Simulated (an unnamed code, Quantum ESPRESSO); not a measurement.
## GaP (111), zinc blende: biaxial strain and the free axis

A thin film takes the in-plane lattice of its substrate and is free along the normal. How do the free axis and the stress follow the misfit? The strained cell has c along the film normal; unstrained it is a = 3.8459 Å, b = 3.8459 Å, c = 9.4205 Å, α = 90.00°, β = 90.00°, γ = 120.00°, with 6 atoms.

Calculated with the unnamed code, PBEsol, PAW files of the set soft_1, cutoff 600 eV, Fermi–Dirac smearing 0.02 eV, k-mesh 8×8×3, no spin polarisation, no spin-orbit coupling.

Relaxed positions at 0 %:

```
atom       x       y       z
  Ga  0.0000  0.0000  0.0000
  Ga  0.3333  0.6667  0.3333
  Ga  0.6667  0.3333  0.6667
   P  0.0000  0.0000  0.7500
   P  0.3333  0.6667  0.0833
   P  0.6667  0.3333  0.4167
```

```csv
ε∥ (%),a (Å),c (Å),ε⊥ (%),"σ (GPa, tension positive)"
−3,3.7305,9.5565,1.444,−6.58
−2,3.7690,9.5084,0.934,−4.25
−1,3.8074,9.4632,0.453,−2.06
0,3.8459,9.4194,−0.011,−0.02
2,3.9228,9.3353,−0.905,3.62
3,3.9613,9.2982,−1.298,5.23
```

**Question.** A film of this kind shows the reflection with d = c/9 at 2θ = 95.356° (Cu Kα1, λ = 1.5406 Å). What are its in-plane strain and stress?

Least squares with y = y0 + y1 ε + y2 ε² (ε in %) gives ε⊥ = −0.017 + (−0.4579) ε + (0.0096) ε² and σ = −0.02 + (1.968) ε + (−0.073) ε² GPa. The linear terms put the ratio of free to applied strain at −0.458 and the biaxial modulus at 197 GPa.

Bragg's law gives c = 9λ/(2 sin θ) = 9.3765 Å, so ε⊥ = −0.467 %. Solving the quadratic for the root near zero gives ε∥ = 1.00 % and σ = 1.88 GPa. The run was made at +1 % and its stress is 1.88 GPa.

The negative ε² term means that the crystal stiffens in compression and softens in tension.

The same fit over all rows at other levels or in other programs gives the strain ratio = −0.461 with PBEsol (Quantum ESPRESSO, GBRV) and −0.460 with PBEsol (Quantum ESPRESSO, PseudoDojo).

Wall times in the study that this comes from, which may hold more runs than are used here (PBEsol, GaP), on shared hosts:

| program | run | atoms | k-mesh | cutoff | hardware | runs | wall time |
| --- | --- | --- | --- | --- | --- | --- | --- |
| unnamed code | cell relaxation | 2 | 9×9×9 | 600 eV | 8 threads of Arm Neoverse N1 | 1 | 3.7 s |
| unnamed code | cell relaxation and bands | 6 | 8×8×3 | 600 eV | 8 threads of Arm Neoverse N1 | 7 | 19 to 30 s each |

[Logs are printed without paths, hosts, clocks, repeated set-up lines and the standing remarks that a program may print on its own settings, such as how far it seeks lower states.]

[This study's Quantum ESPRESSO runs used version 7.5.]
